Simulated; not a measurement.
GeH/GeH (chair multilayer), computed twice by G0W0.

The cell holds 8 atoms: 4 Ge and 4 H. Cell: a = 4.047 Å, b = 4.047 Å, c = 40.600 Å, α = 90.0°, β = 90.0°, γ = 120.0°. Regions: layer 1 (GeH), 4 atoms (2 Ge and 2 H); layer 2 (GeH), 4 atoms (2 Ge and 2 H). Vacuum lies along c.

```xyz
8
Lattice="4.0469 0.0000 0.0000 -2.0234 3.5047 0.0000 0.0000 0.0000 40.6000" Properties=species:S:1:pos:R:3
Ge    0.0000    2.3365   18.2442
Ge    2.0234    1.1682   17.5093
H     0.0000    2.3365   19.7908
H     2.0234    1.1682   15.9590
Ge    0.0000    2.3365   23.0907
Ge    2.0234    1.1682   22.3558
H     0.0000    2.3365   24.6410
H     2.0234    1.1682   20.8092
```

The structure was relaxed with PBE-D3(BJ). The runs that relaxed it are not among those shown.

The first (start PBE, 3×3×1 mesh, 462 empty bands, screening to 50 eV, PAW set soft_1 files; 4 threads of AMD EPYC 9R45, shared host) gave, on its mesh: starting gap 0.95 eV, G0W0 gap 1.60 eV, mean of 1 + 4πα/V (set by the cell height) 13.01, 16 s.

The second gave: starting gap 0.95 eV, G0W0 gap 1.46 eV, mean of 1 + 4πα/V (set by the cell height) 14.24, 5.7 s.

Q: What was changed in the input? Choose among start, files, mesh, bands and cutoff, frequency model or another key.

Changed: empty bands from 462 to 193 and screening cutoff (eV) from 50.0 to 28. The starting gap stayed, which rules out the functional and points to the GW step. Other changes could give like numbers; this is the one that was made.

Limits: not at the basis limit; coarse mesh for a sheet; no spin-orbit coupling.

[Paths, hosts, dates, memory and timing lines, banners, echoed tables and standing remarks are left out of the program output.]

[Logs are printed without paths, hosts, clocks, repeated set-up lines and the standing remarks that a program may print on its own settings, such as how far it seeks lower states.]

[Runs of the session that timed out or met a known fault of the program may be left out.]

[Cells called generated may have been cut or substituted from an entry of the Crystallography Open Database or the Materials Project.]

[Hosts, paths, dates, database ids (printed as entryN), source tags and the programs' standing remarks are cut or masked in the printed files.]
